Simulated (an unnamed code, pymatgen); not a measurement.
**Simulating diffraction from Mg2ScGeP**

Aim: the powder lines of Mg2ScGeP, from the structure by a short script. A made-up structure: cell and coordinates come from a PBE relaxation of a made-up starting structure.

Library: pymatgen 2026.9.24; kinematic powder X-ray diffraction, neutral independent atoms without anomalous dispersion, Lorentz-polarisation factor of an unpolarised beam without monochromator.

## Run 1: Mo Kα1 X-rays, λ = 0.7093 Å

File sample.cif:

```cif
data_sample
_cell_length_a 4.04029
_cell_length_b 4.04029
_cell_length_c 11.81261
_cell_angle_alpha 90.0000
_cell_angle_beta 90.0000
_cell_angle_gamma 90.0000
_space_group_name_H-M_alt 'I4mm'
_space_group_IT_number 107
loop_
_space_group_symop_operation_xyz
  'x,y,z'
  '-y,x,z'
  '-x,-y,z'
  'y,-x,z'
  '-x,y,z'
  'y,x,z'
  'x,-y,z'
  '-y,-x,z'
  'x+1/2,y+1/2,z+1/2'
  '-y+1/2,x+1/2,z+1/2'
  '-x+1/2,-y+1/2,z+1/2'
  'y+1/2,-x+1/2,z+1/2'
  '-x+1/2,y+1/2,z+1/2'
  'y+1/2,x+1/2,z+1/2'
  'x+1/2,-y+1/2,z+1/2'
  '-y+1/2,-x+1/2,z+1/2'
loop_
_atom_site_label
_atom_site_type_symbol
_atom_site_fract_x
_atom_site_fract_y
_atom_site_fract_z
_atom_site_occupancy
  Ge1 Ge 0.000000 0.000000 0.40031 1
  Sc1 Sc 0.500000 0.500000 0.49618 1
  P1 P 0.500000 0.500000 0.10699 1
  Mg1 Mg 0.500000 0.000000 0.24831 1
```

File run.py:

```python
from pymatgen.analysis.diffraction.xrd import XRDCalculator
from pymatgen.io.cif import CifParser

s = CifParser("sample.cif", occupancy_tolerance=1.01).parse_structures(primitive=False)[0]
print(s.composition.formula, "|", len(s), "sites | density %.3f g/cm^3" % s.density)
calc = XRDCalculator(wavelength="MoKa1")
pat = calc.get_pattern(s, two_theta_range=(2, 25))
print("2theta      d       I   hkl x multiplicity")
for tt, d, i, hkls in zip(pat.x, pat.d_hkls, pat.y, pat.hkls):
    if i >= 0.1:
        print("%7.3f %7.4f %7.2f  " % (tt, d, i) + " ".join("(" + " ".join(map(str, h["hkl"])) + ")x%d" % h["multiplicity"] for h in hkls))
```

```console
$ python run.py
```

```text
Mg4 Sc2 Ge2 P2 | 10 sites | density 3.396 g/cm^3
2theta      d       I   hkl x multiplicity
  6.885  5.9063   22.06  (0 0 2)x2
 10.646  3.8229   32.23  (1 0 1)x8
 13.795  2.9532    2.93  (0 0 4)x2
 14.262  2.8569   36.24  (1 1 0)x4
 14.450  2.8199   57.95  (1 0 3)x8
 15.852  2.5718  100.00  (1 1 2)x8
 19.892  2.0533   30.63  (1 1 4)x8
 20.029  2.0394   64.24  (1 0 5)x8
 20.222  2.0201   57.22  (2 0 0)x4
 20.756  1.9688    5.40  (0 0 6)x2
 21.385  1.9114    5.94  (2 0 2)x8
 22.906  1.7861    9.37  (2 1 1)x16
 24.562  1.6674    2.45  (2 0 4)x8
 24.943  1.6422   24.58  (2 1 3)x16
```

Time and hardware: 1.6 s on 4 threads of Arm Neoverse V1 (shared host), peak memory 0.19 GiB.

14 lines are printed; the strongest is 112 at 15.85° (d = 2.572 Å).

## Run 2: Mo Kα1 X-rays, λ = 0.7093 Å

Changes to sample.cif:

```diff
@@ -35 +35,2 @@
-  Ge1 Ge 0.000000 0.000000 0.40031 1
+  Ge1 Ge 0.000000 0.000000 0.40031 0.98
+  P1 P 0.000000 0.000000 0.40031 0.02
@@ -37 +38,2 @@
-  P1 P 0.500000 0.500000 0.10699 1
+  P2 P 0.500000 0.500000 0.10699 0.98
+  Ge2 Ge 0.500000 0.500000 0.10699 0.02
```

```console
$ python run.py
```

```text
Mg4 Sc2 Ge2 P2 | 10 sites | density 3.396 g/cm^3
2theta      d       I   hkl x multiplicity
  6.885  5.9063   20.96  (0 0 2)x2
 10.646  3.8229   31.82  (1 0 1)x8
 13.795  2.9532    2.82  (0 0 4)x2
 14.262  2.8569   36.59  (1 1 0)x4
 14.450  2.8199   57.71  (1 0 3)x8
 15.852  2.5718  100.00  (1 1 2)x8
 19.892  2.0533   30.79  (1 1 4)x8
 20.029  2.0394   64.84  (1 0 5)x8
 20.222  2.0201   57.77  (2 0 0)x4
 20.756  1.9688    5.40  (0 0 6)x2
 21.385  1.9114    5.62  (2 0 2)x8
 22.906  1.7861    9.23  (2 1 1)x16
 24.562  1.6674    2.36  (2 0 4)x8
 24.943  1.6422   24.42  (2 1 3)x16
```

It took 1.6 s on 4 threads of Arm Neoverse V1, with other jobs on the host, peak memory 0.19 GiB.

14 lines are printed; the strongest is 112 at 15.85° (d = 2.572 Å), with P on site 3 exchanged with Ge on site 1, x = 0.02.

## Run 3: Mo Kα1 X-rays, λ = 0.7093 Å

Changes to sample.cif:

```diff
@@ -35,2 +35,2 @@
-  Ge1 Ge 0.000000 0.000000 0.40031 0.98
-  P1 P 0.000000 0.000000 0.40031 0.02
+  Ge1 Ge 0.000000 0.000000 0.40031 0.95
+  P1 P 0.000000 0.000000 0.40031 0.05
@@ -38,2 +38,2 @@
-  P2 P 0.500000 0.500000 0.10699 0.98
-  Ge2 Ge 0.500000 0.500000 0.10699 0.02
+  P2 P 0.500000 0.500000 0.10699 0.95
+  Ge2 Ge 0.500000 0.500000 0.10699 0.05
```

```console
$ python run.py
```

```text
Mg4 Sc2 Ge2 P2 | 10 sites | density 3.396 g/cm^3
2theta      d       I   hkl x multiplicity
  6.885  5.9063   19.37  (0 0 2)x2
 10.646  3.8229   31.22  (1 0 1)x8
 13.795  2.9532    2.66  (0 0 4)x2
 14.262  2.8569   37.10  (1 1 0)x4
 14.450  2.8199   57.38  (1 0 3)x8
 15.852  2.5718  100.00  (1 1 2)x8
 19.892  2.0533   31.01  (1 1 4)x8
 20.029  2.0394   65.72  (1 0 5)x8
 20.222  2.0201   58.58  (2 0 0)x4
 20.756  1.9688    5.41  (0 0 6)x2
 21.385  1.9114    5.14  (2 0 2)x8
 22.906  1.7861    9.03  (2 1 1)x16
 24.562  1.6674    2.21  (2 0 4)x8
 24.943  1.6422   24.20  (2 1 3)x16
```

Time and hardware: 1.6 s on 4 threads of Arm Neoverse V1 (shared host), peak memory 0.19 GiB.

14 lines are printed; the strongest is 112 at 15.85° (d = 2.572 Å), with P on site 3 exchanged with Ge on site 1, x = 0.05.

## Run 4: Mo Kα1 X-rays, λ = 0.7093 Å

Changes to sample.cif:

```diff
@@ -35,2 +35,2 @@
-  Ge1 Ge 0.000000 0.000000 0.40031 0.95
-  P1 P 0.000000 0.000000 0.40031 0.05
+  Ge1 Ge 0.000000 0.000000 0.40031 0.92
+  P1 P 0.000000 0.000000 0.40031 0.08
@@ -38,2 +38,2 @@
-  P2 P 0.500000 0.500000 0.10699 0.95
-  Ge2 Ge 0.500000 0.500000 0.10699 0.05
+  P2 P 0.500000 0.500000 0.10699 0.92
+  Ge2 Ge 0.500000 0.500000 0.10699 0.08
```

```console
$ python run.py
```

```text
Mg4 Sc2 Ge2 P2 | 10 sites | density 3.396 g/cm^3
2theta      d       I   hkl x multiplicity
  6.885  5.9063   17.83  (0 0 2)x2
 10.646  3.8229   30.66  (1 0 1)x8
 13.795  2.9532    2.49  (0 0 4)x2
 14.262  2.8569   37.60  (1 1 0)x4
 14.450  2.8199   57.09  (1 0 3)x8
 15.852  2.5718  100.00  (1 1 2)x8
 19.892  2.0533   31.24  (1 1 4)x8
 20.029  2.0394   66.58  (1 0 5)x8
 20.222  2.0201   59.37  (2 0 0)x4
 20.756  1.9688    5.41  (0 0 6)x2
 21.385  1.9114    4.68  (2 0 2)x8
 22.906  1.7861    8.84  (2 1 1)x16
 24.562  1.6674    2.07  (2 0 4)x8
 24.943  1.6422   24.00  (2 1 3)x16
```

Run time: 1.6 s on 4 threads of Arm Neoverse V1 (shared host), peak memory 0.19 GiB.

14 lines are printed; the strongest is 112 at 15.85° (d = 2.572 Å), with P on site 3 exchanged with Ge on site 1, x = 0.08.

## Run 5

run.py:

```python
from pymatgen.analysis.diffraction.xrd import XRDCalculator
from pymatgen.core import Lattice, Structure

s = Structure.from_spacegroup(
    "I4mm", Lattice.tetragonal(4.04029, 11.81261),
    ["Ge", "Sc", "P", "Mg"],
    [[0, 0, 0.40031],
     [0.5, 0.5, 0.49618],
     [0.5, 0.5, 0.10699],
     [0.5, 0, 0.24831]], tol=1e-3)
print(s.composition.formula, "|", len(s), "sites | density %.3f g/cm^3" % s.density)
calc = XRDCalculator(wavelength=0.6887, debye_waller_factors={"Ge": 40.0, "Sc": 40.0, "P": 40.0, "Mg": 40.0})
pat = calc.get_pattern(s, two_theta_range=(2, 30))
from math import pi
print("  2theta        Q        d        I  hkl")
for tt, d, i, hkls in zip(pat.x, pat.d_hkls, pat.y, pat.hkls):
    if i >= 2:
        print(f"{tt:8.3f} {2 * pi / d:8.4f} {d:8.4f} {i:8.2f}  " + " ".join("(" + " ".join(map(str, h["hkl"])) + ")x%d" % h["multiplicity"] for h in hkls))
```

```console
$ python run.py
```

```text
Mg4 Sc2 Ge2 P2 | 10 sites | density 3.396 g/cm^3
  2theta        Q        d        I  hkl
   6.685   1.0638   5.9063   100.00  (0 0 2)x2
  10.336   1.6436   3.8229    66.00  (1 0 1)x8
  13.392   2.1276   2.9532     2.38  (0 0 4)x2
  13.846   2.1993   2.8569    25.16  (1 1 0)x4
  14.028   2.2282   2.8199    37.72  (1 0 3)x8
  15.389   2.4431   2.5718    39.15  (1 1 2)x8
  19.309   3.0600   2.0533     2.15  (1 1 4)x8
  19.441   3.0808   2.0394     4.23  (1 0 5)x8
  19.629   3.1103   2.0201     3.43  (2 0 0)x4
```

It took 1.5 s on 4 threads of Arm Neoverse V1 (shared host), peak memory 0.19 GiB.

What went wrong?

The fault: Debye-Waller factor far too large. B = 40 Å² means r.m.s. displacements of 0.71 Å, past melting; high-angle lines vanish. This output isn't the pattern of the compound under the conditions meant.

**Reading.** The cell of run 1 is tetragonal, I4mm. All indices obey h+k+l=2n, so the lattice is body-centred (I). The space group sets no further condition on zones or rows. Absences alone leave I4, I-4, I4/m, I422, I4mm, I-4m2, I-42m and I4/mmm; intensities must choose among them.

[Logs are printed without paths, hosts, clocks, repeated set-up lines and the standing remarks that a program may print on its own settings, such as how far it seeks lower states.]

[A formula made up here can match a known compound.]
